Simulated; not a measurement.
# Simulated STM of Co monolayer on Hf(0001), started ferromagnetic

What would an STM show on Co monolayer on Hf(0001), started ferromagnetic at several biases?

Main program and level: unnamed code; plane-wave DFT, PBE, built-in PAW, in the first sound run; inputs show where later runs differ.

**1. The starting structure**

The cell holds 10 atoms: 8 Hf and 2 Co. Cell: a = 6.400 Å, b = 3.200 Å, c = 26.700 Å, α = 90.0°, β = 90.0°, γ = 60.0°. Vacuum lies along c.

**2. Relaxation**

The structure is relaxed first, because levels and dipoles at a surface follow the positions of the outer atoms.

The input, input.yaml:

```yaml
crystal:
  lattice:
    - [6.4, 0.0, 0.0]
    - [1.6, 2.7712812921, 0.0]
    - [0.0, 0.0, 26.6995584]
  atoms:
    - { symbol: Hf, position: [0.0, 0.0, 0.3183573253] }
    - { symbol: Hf, position: [0.5, 0.0, 0.3183573253] }
    - { symbol: Hf, position: [0.33333333, 0.66666667, 0.4131603914] }
    - { symbol: Hf, position: [0.83333333, 0.66666667, 0.4131603914] }
    - { symbol: Hf, position: [0.0, 0.0, 0.5079634576] }
    - { symbol: Hf, position: [0.5, 0.0, 0.5079634576] }
    - { symbol: Hf, position: [0.33333333, 0.66666667, 0.6027665237] }
    - { symbol: Hf, position: [0.83333333, 0.66666667, 0.6027665237] }
    - { symbol: Co, position: [0.0, 0.0, 0.6816426747], spin: 3.0 }
    - { symbol: Co, position: [0.5, 0.0, 0.6816426747], spin: 3.0 }
magnetization:
  spin_polarized: true
kpoints:
  mp_grid: { grid: [5, 10, 1] }
hamiltonian:
  xc: pbe
scf:
  occupations: { method: fermi_dirac, width: 0.1 }
  convergence: { dr2_threshold: 1.0e-08 }
efield:
  axis: 3
  dipole_correction: true
  ramp_position: 0.97
  ramp_width: 0.06
relax:
  f_tol: 0.015
  max_steps: 90
  constraints: [{ sites: [0, 1, 2, 3] }]
output:
  write_potential: true
  write_density: true
  volumetric_format: npy
```

On the command line:

```sh
> dft run input.yaml --threads 4 --pin off --max-ram 12288MiB --backend cpu --events-out ev --progress --plain --runs-dir out
```

Numbers of over 12 decimals in the logs are rounded to 6 here.

Output:

```text
Engine: dft, aarch64-unknown-linux-gnu
Pseudopotentials: kind: paw
Pseudopotential: Hf, paw, valence charge 26, recommended cutoff 420 eV (normal), Hf.paw
Pseudopotential: Co, paw, valence charge 17, recommended cutoff 420 eV (normal), Co.paw
Functional definition: PBE
  parameter kappa = 0.804
  parameter beta = 0.066725
  exchange = pbe_x(kappa = kappa, mu = beta*pi^2/3)
  correlation = pbe_c(beta = beta)
Crystal: 10 atoms, lattice volume = 473.549 Å³
Basis set: ecut = 420 eV, 9297 PW (Γ), exchange–correlation on 90×48×360 points (8 copies of the dense FFT grid, shifted against one another)
Bands: 149, of which v1, the nominal top of the filled ones, is band 121 counted from 1 (120 counted from 0)
Symmetry: 4 space group operations
k-points: 18 of 50 (time reversal used)
Non-local potential: Hf, projectors of the file, l = 0: 3, l = 1: 2, l = 2: 2, l = 3: 3
Non-local potential: Co, projectors of the file, l = 0: 3, l = 1: 2, l = 2: 3, l = 3: 1
PAW form: soft (Blöchl's): semilocal exchange-correlation on the pseudo side does not see the compensation charge
PAW one-centre angular grid: Hf, 590 points (default); XC on 64 Gauss nodes
PAW one-centre angular grid: Co, 590 points (default); XC on 64 Gauss nodes
Initial density: superposition of atomic densities (neutral atoms: chi_scale 0, normalization atom)
Starting moments: Σ|m| = 6 μB on 2 of 10 sites
Initial wavefunctions: pseudopotential atomic-orbital guess
Functional: x = pbe(κ = 0.804, μ = 0.219515), c = pbe(β = 0.066725)
SCF iter   1: F=—  HF=-136020.376982 eV  |F-HF|=—  |Δ(HF+E_count)|=         —  Δρ=1.95e-2 (↑1.95e-2 ↓1.82e-2)  dr2=7.88e1  dr2_m=4.50e-1  M=4.421 μB ∫|m|=5.546 μB  β_m=1.00  ethr=3.10e-3  p=-0.000 e·Å  D=-5.47e-8 V/Å  ΔV_dip=0.00 eV  dr2_dipole=4.74e0  V_vac-E_F(+/−)=6.66/6.66 eV  ⟨swp⟩=6.6  Hψ=18153  notcnv=0  defer=56
Mixer restart at iter 1: flushing history
efield: sawtooth ramp at fractional position 0.9700 (set: `efield.ramp_position`, or a place that a band, a saddle search or an elastic batch's reference lends), width 0.0600; the density the first Hamiltonian is built on has a dipole p = -0.000 e·Å; the dipole correction subtracts the counter field D = -5.47e-8 V/Å, which shifts the + side's vacuum level by +0.00 eV against the − side's; the planar-averaged density in the ramp window peaks in size at 1.5e-6 e/Å³
preconditioner: auto → LDOS  [metal: Δε(μ)=0.004 eV  Ē_g=15.812 eV  σ=0.100 eV  W_gap=0.01  n_scr=126 (ndim 8)  ℏωp=24.7 eV  f_vac=0.508  D(μ)=17.19/eV (n_scr^D=150)]
spin=Collinear: LDOS preconditioning applied to the charge; magnetization (m = ρ↑ − ρ↓) channel mixes plain (no charge-response kernel on spin).
SCF iter   2: F=—  HF=-136018.109429 eV  |F-HF|=—  |Δ(HF+E_count)|=    2.27e0  Δρ=1.26e-2 (↑1.26e-2 ↓1.08e-2)  dr2=2.93e1  dr2_m=7.62e-2  M=3.995 μB ∫|m|=5.487 μB  β_m=0.49  ethr=3.10e-3  p=-0.003 e·Å  D=-1.03e-3 V/Å  ΔV_dip=0.03 eV  dr2_dipole=1.82e0  V_vac-E_F(+/−)=5.53/5.50 eV  ⟨swp⟩=2.6  Hψ=7718  notcnv=0  defer=198
density mixer auto → msr1: a metal under ldos (density of states about μ 1.56 of a free-electron gas's, 126 screened modes)
SCF iter   3: F=—  HF=-136017.778031 eV  |F-HF|=—  |Δ(HF+E_count)|=   3.31e-1  Δρ=5.36e-3 (↑5.30e-3 ↓5.36e-3)  dr2=5.89e0  dr2_m=3.93e-2  M=3.458 μB ∫|m|=5.068 μB  β_m=0.56  ethr=3.10e-3  p=-0.020 e·Å  D=-7.69e-3 V/Å  ΔV_dip=0.21 eV  dr2_dipole=2.60e0  V_vac-E_F(+/−)=4.01/3.81 eV  ⟨swp⟩=3.5  Hψ=7898  notcnv=0  defer=191
SCF iter   4: F=—  HF=-136017.909378 eV  |F-HF|=—  |Δ(HF+E_count)|=   1.31e-1  Δρ=5.21e-3 (↑5.21e-3 ↓4.66e-3)  dr2=3.35e-1  dr2_m=8.18e-2  M=3.457 μB ∫|m|=4.864 μB  β_m=0.78  ethr=2.44e-3  p=0.013 e·Å  D=4.93e-3 V/Å  ΔV_dip=-0.13 eV  dr2_dipole=1.39e-1  V_vac-E_F(+/−)=4.10/4.23 eV  ⟨swp⟩=2.4  Hψ=6460  notcnv=0  defer=178
SCF iter   5: F=—  HF=-136018.175828 eV  |F-HF|=—  |Δ(HF+E_count)|=   2.66e-1  Δρ=4.76e-3 (↑3.45e-3 ↓4.76e-3)  dr2=8.76e-2  dr2_m=5.71e-2  M=3.357 μB ∫|m|=4.502 μB  β_m=0.76  ethr=1.39e-4  p=0.035 e·Å  D=1.32e-2 V/Å  ΔV_dip=-0.35 eV  dr2_dipole=3.07e-3  V_vac-E_F(+/−)=3.99/4.35 eV  ⟨swp⟩=2.0  Hψ=10467  notcnv=0  defer=179
SCF iter   6: F=—  HF=-136018.135876 eV  |F-HF|=—  |Δ(HF+E_count)|=         —  Δρ=4.76e-3 (↑3.22e-3 ↓4.76e-3)  dr2=5.00e-2  dr2_m=6.64e-2  M=3.240 μB ∫|m|=4.294 μB  β_m=0.76  ethr=3.62e-5  p=0.032 e·Å  D=1.22e-2 V/Å  ΔV_dip=-0.33 eV  dr2_dipole=1.87e-2  V_vac-E_F(+/−)=4.02/4.34 eV  ⟨swp⟩=2.7  Hψ=11494  notcnv=0  defer=183
SCF iter   7: F=—  HF=-136018.139950 eV  |F-HF|=—  |Δ(HF+E_count)|=   4.07e-3  Δρ=1.38e-3 (↑1.38e-3 ↓7.46e-4)  dr2=1.58e-2  dr2_m=1.90e-3  M=3.246 μB ∫|m|=4.242 μB  β_m=0.73  ethr=2.07e-5  p=0.033 e·Å  D=1.27e-2 V/Å  ΔV_dip=-0.34 eV  dr2_dipole=3.59e-3  V_vac-E_F(+/−)=3.98/4.32 eV  ⟨swp⟩=2.0  Hψ=7812  notcnv=0  defer=183
SCF iter   8: F=—  HF=-136018.133110 eV  |F-HF|=—  |Δ(HF+E_count)|=   6.84e-3  Δρ=5.57e-4 (↑1.99e-4 ↓5.57e-4)  dr2=4.63e-3  dr2_m=2.24e-4  M=3.234 μB ∫|m|=4.195 μB  β_m=0.70  ethr=6.54e-6  p=0.035 e·Å  D=1.32e-2 V/Å  ΔV_dip=-0.35 eV  dr2_dipole=2.24e-3  V_vac-E_F(+/−)=3.99/4.34 eV  ⟨swp⟩=2.1  Hψ=10183  notcnv=0  defer=183
SCF iter   9: F=—  HF=-136018.132770 eV  |F-HF|=—  |Δ(HF+E_count)|=   3.39e-4  Δρ=2.47e-4 (↑2.42e-4 ↓2.47e-4)  dr2=2.18e-3  dr2_m=3.97e-5  M=3.234 μB ∫|m|=4.188 μB  β_m=0.65  ethr=1.91e-6  p=0.036 e·Å  D=1.38e-2 V/Å  ΔV_dip=-0.37 eV  dr2_dipole=3.48e-4  V_vac-E_F(+/−)=3.98/4.35 eV  ⟨swp⟩=2.1  Hψ=9767  notcnv=0  defer=183
SCF iter  10: F=—  HF=-136018.132724 eV  |F-HF|=—  |Δ(HF+E_count)|=   4.63e-5  Δρ=1.08e-4 (↑3.65e-5 ↓1.08e-4)  dr2=7.52e-5  dr2_m=1.93e-5  M=3.234 μB ∫|m|=4.182 μB  β_m=0.82  ethr=9.00e-7  p=0.036 e·Å  D=1.38e-2 V/Å  ΔV_dip=-0.37 eV  dr2_dipole=1.41e-5  V_vac-E_F(+/−)=3.99/4.36 eV  ⟨swp⟩=2.0  Hψ=6283  notcnv=0  defer=183
SCF iter  11: F=—  HF=-136018.132754 eV  |F-HF|=—  |Δ(HF+E_count)|=   3.04e-5  Δρ=4.88e-5 (↑2.06e-5 ↓4.88e-5)  dr2=1.96e-5  dr2_m=2.49e-6  M=3.238 μB ∫|m|=4.184 μB  β_m=0.84  ethr=3.11e-8  p=0.036 e·Å  D=1.38e-2 V/Å  ΔV_dip=-0.37 eV  dr2_dipole=2.92e-6  V_vac-E_F(+/−)=3.99/4.36 eV  ⟨swp⟩=3.2  Hψ=11040  notcnv=0  defer=180
SCF iter  12: F=—  HF=-136018.132758 eV  |F-HF|=—  |Δ(HF+E_count)|=   3.88e-6  Δρ=2.21e-5 (↑1.65e-5 ↓2.21e-5)  dr2=1.93e-5  dr2_m=8.91e-7  M=3.239 μB ∫|m|=4.186 μB  β_m=0.78  ethr=8.10e-9  p=0.036 e·Å  D=1.39e-2 V/Å  ΔV_dip=-0.37 eV  dr2_dipole=1.01e-5  V_vac-E_F(+/−)=3.99/4.36 eV  ⟨swp⟩=2.3  Hψ=9833  notcnv=0  defer=180
[...]
SCF iter   5: F=—  HF=-136018.723037 eV  |F-HF|=—  |Δ(HF+E_count)|=   9.01e-5  Δρ=1.07e-4 (↑3.91e-5 ↓1.07e-4)  dr2=8.75e-5  dr2_m=1.72e-5  M=2.214 μB ∫|m|=3.121 μB  β_m=0.63  ethr=1.42e-7  p=0.029 e·Å  D=1.10e-2 V/Å  ΔV_dip=-0.29 eV  dr2_dipole=1.49e-7  V_vac-E_F(+/−)=4.08/4.37 eV  ⟨swp⟩=2.1  Hψ=8394  notcnv=0  defer=213
SCF iter   6: F=—  HF=-136018.723019 eV  |F-HF|=—  |Δ(HF+E_count)|=   1.86e-5  Δρ=2.58e-5 (↑2.58e-5 ↓2.32e-5)  dr2=1.09e-5  dr2_m=2.23e-6  M=2.213 μB ∫|m|=3.121 μB  β_m=0.68  ethr=3.62e-8  p=0.029 e·Å  D=1.10e-2 V/Å  ΔV_dip=-0.29 eV  dr2_dipole=5.75e-6  V_vac-E_F(+/−)=4.08/4.37 eV  ⟨swp⟩=2.0  Hψ=8181  notcnv=0  defer=213
SCF iter   7: F=—  HF=-136018.723018 eV  |F-HF|=—  |Δ(HF+E_count)|=   3.92e-7  Δρ=1.17e-5 (↑5.40e-6 ↓1.17e-5)  dr2=1.81e-6  dr2_m=7.27e-8  M=2.213 μB ∫|m|=3.121 μB  β_m=0.66  ethr=4.52e-9  p=0.029 e·Å  D=1.11e-2 V/Å  ΔV_dip=-0.30 eV  dr2_dipole=4.76e-7  V_vac-E_F(+/−)=4.08/4.37 eV  ⟨swp⟩=2.0  Hψ=6530  notcnv=0  defer=213
SCF iter   8: F=—  HF=-136018.723019 eV  |F-HF|=—  |Δ(HF+E_count)|=   3.99e-7  Δρ=5.18e-6 (↑5.18e-6 ↓1.92e-6)  dr2=4.37e-7  dr2_m=2.25e-8  M=2.213 μB ∫|m|=3.121 μB  β_m=0.61  ethr=7.49e-10  p=0.029 e·Å  D=1.11e-2 V/Å  ΔV_dip=-0.30 eV  dr2_dipole=2.00e-7  V_vac-E_F(+/−)=4.08/4.37 eV  ⟨swp⟩=2.0  Hψ=7539  notcnv=0  defer=213
SCF iter   9: F=—  HF=-136018.723019 eV  |F-HF|=—  |Δ(HF+E_count)|=   4.54e-7  Δρ=2.93e-6 (↑1.70e-6 ↓2.93e-6)  dr2=3.41e-8  dr2_m=2.16e-8  M=2.213 μB ∫|m|=3.122 μB  β_m=0.73  ethr=1.81e-10  p=0.029 e·Å  D=1.11e-2 V/Å  ΔV_dip=-0.30 eV  dr2_dipole=1.61e-8  V_vac-E_F(+/−)=4.08/4.37 eV  ⟨swp⟩=2.0  Hψ=7508  notcnv=0  defer=213
SCF iter  10: F=—  HF=-136018.723019 eV  |F-HF|=—  |Δ(HF+E_count)|=   9.59e-8  Δρ=7.06e-7 (↑7.06e-7 ↓5.13e-7)  dr2=1.85e-8  dr2_m=1.04e-9  M=2.213 μB ∫|m|=3.122 μB  β_m=0.76  ethr=1.41e-11  p=0.029 e·Å  D=1.11e-2 V/Å  ΔV_dip=-0.30 eV  dr2_dipole=1.12e-8  V_vac-E_F(+/−)=4.08/4.37 eV  ⟨swp⟩=2.1  Hψ=9024  notcnv=0  defer=213
SCF iter  11: F=—  HF=-136018.723019 eV  |F-HF|=—  |Δ(HF+E_count)|=   6.81e-9  Δρ=7.37e-7 (↑4.37e-7 ↓7.37e-7)  dr2=2.26e-9  dr2_m=1.30e-9  M=2.213 μB ∫|m|=3.122 μB  β_m=0.81  ethr=7.66e-12  p=0.029 e·Å  D=1.11e-2 V/Å  ΔV_dip=-0.30 eV  dr2_dipole=8.08e-10  V_vac-E_F(+/−)=4.08/4.37 eV  ⟨swp⟩=2.1  Hψ=6269  notcnv=0  defer=213
SCF iter  12: F=—  HF=-136018.723019 eV  |F-HF|=—  |Δ(HF+E_count)|=   3.87e-9  Δρ=1.07e-6 (↑2.94e-7 ↓1.07e-6)  dr2=2.07e-8  dr2_m=9.06e-10  M=2.214 μB ∫|m|=3.122 μB  β_m=0.69  ethr=1.00e-12  p=0.029 e·Å  D=1.11e-2 V/Å  ΔV_dip=-0.30 eV  dr2_dipole=8.01e-9  V_vac-E_F(+/−)=4.08/4.37 eV  ⟨swp⟩=2.1  Hψ=9715  notcnv=0  defer=213
SCF iter  13: F=-136018.723019 eV  HF=-136018.723019 eV  |F-HF|=5.06e-9  |Δ(HF+E_count)|=  2.33e-10  Δρ=4.76e-7 (↑2.32e-7 ↓4.76e-7)  dr2=4.35e-9  dr2_m=1.67e-10  M=2.214 μB ∫|m|=3.122 μB  ethr=1.00e-12  p=0.029 e·Å  D=1.11e-2 V/Å  ΔV_dip=-0.30 eV  dr2_dipole=1.40e-9  V_vac-E_F(+/−)=4.08/4.37 eV  ⟨swp⟩=6.6  Hψ=35335  notcnv=0
SCF 4 converged in 13 iterations: F = -136018.723019 eV  dr2 = 4.35e-9
relax step   4: F+E_penalty+E_count = -136018.72301926 eV  Δ(F+E_penalty+E_count) = -1.628e-3 eV  max|allowed force component| = 2.640e-3 eV/Å  Δτ_max = 0.0246 Å  (13 SCF iters, accepted)
NSCF: frozen V_eff on 18 k-points
the band table was solved once a step of the walk had ended and its energy, with any forces and stress, was formed, with the checks that follow a solve (22552 applications of the Hamiltonian). They found nothing against the state; the energy, forces and stress were not computed again (output.eigenvalues in the input reference)
WARN: The output density's exchange-correlation potential varies sharply where the density is thin. Do not read a vacuum level from v_tot or v_xc, or from such a field of the output density. On a cell that repeats whose density bears no net charge and no dipole along the vacuum's axis use v_es (v_loc + v_h of the components); under efield.dipole_correction with no amplitude use v_es + v_field, which holds any externa [...]
SCF converged after 13 iterations
Magnetization: 2.2136 μB (122.1068 up, 119.8932 down)
Absolute magnetization: 3.1275 μB (∫|ρ↑−ρ↓|, with the PAW one-centre terms)
Spin contamination: 0.5538 ħ² per cell (⟨S²⟩ above its minimum at these occupations)
Per-site moments (μB) at R_I (Å): [(-0.00741929, 1.292666), (-0.00741929, 1.292666), (-0.000673741, 1.292666), (-0.000673741, 1.292666), (0.031269, 1.301652), (0.031269, 1.301652), (-0.065956, 1.044243), (-0.065956, 1.044243), (1.203564, 1.044243), (1.203564, 1.044243)]
Free energy (F): -136018.723019 eV
Harris-Foulkes:  -136018.723019 eV  (|F-HF|=5.06e-9)
Internal energy: -136018.299607 eV  (E = F + TS)
E sigma→0 (E₀):  -136018.511313 eV
Entropy (-TS):   -0.423412 eV (-42.341 meV/atom)
Fermi energy:    6.000656 eV
Dipole field:    D = 0.011121 V/Å  (p = 0.029102 e·Å, saw-weighted, corrected)
Work function:   Φ+ = 4.0759 eV   Φ− = 4.3729 eV
Levels:          The Fermi level and band energies are counted from a zero that moves with the ramp; work functions are not
--- Per-component energies (eV) ---
  E_band       = -3489.849372
  E_kinetic    = 4295.917778
  E_local      = -479193.156024  (includes V_loc(G=0)·N_el)
  E_nonlocal   = -9032.509454
  E_hartree    = 236295.537069
  E_xc         = -2710.972514
  E_vxc        = -2528.888855  (∫ρ·V_xc dr)
  E_paw        = -58463.951809  (= ΣΔE_a)
  E_vpaw       = 10377.105713  (= ΣTr[D̂ρ^β])
  E_aug_tail   = 0.000141  (compensation charges beyond the density's cutoff)
  E_efield     = 0.000162  (sawtooth field / dipole correction)
  E_vefield    = 0.618225  (∫n·V_field dr)
  E_ewald      = 172790.835045
  E_smearing   = -0.423412  (= −TS)
  E_closure    = -0.000000  (closes the sum)
  Σ components = -136018.723019   (vs F -136018.723019, Δ=0.00e0)
--- Forces (eV/Å), atoms counted from 1 ---
  atom   1  Hf    -0.00000001     0.00000001     0.58645557
  atom   2  Hf    -0.00000001     0.00000001     0.58645557
  atom   3  Hf     0.00000009    -0.00000005    -0.58234430
  atom   4  Hf     0.00000009    -0.00000005    -0.58234430
  atom   5  Hf    -0.00000003     0.00000002    -0.00263975
  atom   6  Hf    -0.00000003     0.00000002    -0.00263975
  atom   7  Hf     0.00000000    -0.00000000    -0.00029911
  atom   8  Hf     0.00000000    -0.00000000    -0.00029911
  atom   9  Co    -0.00000006     0.00000003    -0.00120019
  atom  10  Co    -0.00000006     0.00000003    -0.00120019
  max |Σ_I F_I| component: 5.56e-5 eV/Å
--- Band table (eV; the first three rows and the last of 36) ---
  k-point 0 ↑: bands = [... 117 lower, 5.1874, 5.7414, 5.9544, 6.3578, 6.4179, 6.4589, 7.0979, 7.1967, ... 24 higher]
  k-point 1 ↑: bands = [... 117 lower, 5.2691, 5.8548, 5.8730, 6.1280, 6.2319, 6.4263, 6.7257, 6.7595, ... 24 higher]
  k-point 2 ↑: bands = [... 117 lower, 5.4512, 5.4693, 5.6091, 5.6604, 5.9297, 6.0454, 6.2998, 6.3055, ... 24 higher]
  k-point 17 ↓: bands = [... 117 lower, 5.5812, 5.7800, 5.7800, 5.8249, 5.8249, 6.3769, 6.3769, 6.7471, ... 24 higher]
--- Relaxed structure (4 steps of the walk, 4 accepted, 0 SCFs on fresh bases) ---
  F+E_penalty+E_count = -136018.72301926 eV   max|allowed force component| = 2.640e-3 eV/Å
  atoms:
    - { symbol: Hf, position: [0.0, 0.0, 0.318357] }
    - { symbol: Hf, position: [0.5, 0.0, 0.318357] }
    - { symbol: Hf, position: [0.33333333, 0.66666667, 0.413160] }
    - { symbol: Hf, position: [0.833333, 0.666667, 0.413160] }
    - { symbol: Hf, position: [1.6206166876353432e-8, -1.620616687716227e-8, 0.508972] }
    - { symbol: Hf, position: [0.500000, -1.620616687716227e-8, 0.508972] }
    - { symbol: Hf, position: [0.333333, 0.666667, 0.607088] }
    - { symbol: Hf, position: [0.833333, 0.666667, 0.607088] }
    - { symbol: Co, position: [3.5517227373770575e-8, -3.5517227365961024e-8, 0.671908] }
    - { symbol: Co, position: [0.500000, -3.5517227365961024e-8, 0.671908] }
```

Wall time 11 min (4 threads of Arm Neoverse V1, shared host); peak memory 2.8 GiB; 44 min of CPU time.

The steps of the relaxation:

```csv
step,energy less that of the first step (eV),largest force component (eV/Å)
1,0.0000,1.3935
2,-0.5767,0.1743
3,-0.5886,0.0669
4,-0.5903,0.0026
```

The run keeps the 4 symmetry operations that it works with, so distortions that break them were not tested.

The atoms that moved most (Å):

```csv
atom,dx,dy,dz,length
Co9,0.000,0.000,-0.260,0.260
Co10,0.000,0.000,-0.260,0.260
Hf7,0.000,0.000,0.115,0.115
Hf8,0.000,0.000,0.115,0.115
Hf5,0.000,0.000,0.027,0.027
Hf6,0.000,0.000,0.027,0.027
```

Numbers from this step:

```
energy at zero smearing        : -136018.5113 eV
total moment                   : 2.214 μB
work function, upper face      : 4.076 eV
work function, lower face      : 4.373 eV
dipole along the normal        : 0.02910 e·Å
step between the vacuum levels : -0.2969 eV
```

Site moment by atom:

```csv
atom,site moment (μB)
Hf1,-0.01
Hf2,-0.01
Hf3,0.00
Hf4,0.00
Hf5,0.03
Hf6,0.03
Hf7,-0.07
Hf8,-0.07
Co9,1.20
Co10,1.20
```

The relaxation took 4 steps and lowered the energy by 0.59 eV; the largest force on the free atoms ends at 0.0026 eV/Å.

The work function of the upper face is 4.08 eV.

[end of part 1 of 5]

[Logs are printed without paths, hosts, clocks, repeated set-up lines and the standing remarks that a program may print on its own settings, such as how far it seeks lower states.]

[Hosts, paths, dates, database ids (printed as entryN), source tags and the programs' standing remarks are cut or masked in the printed files.]
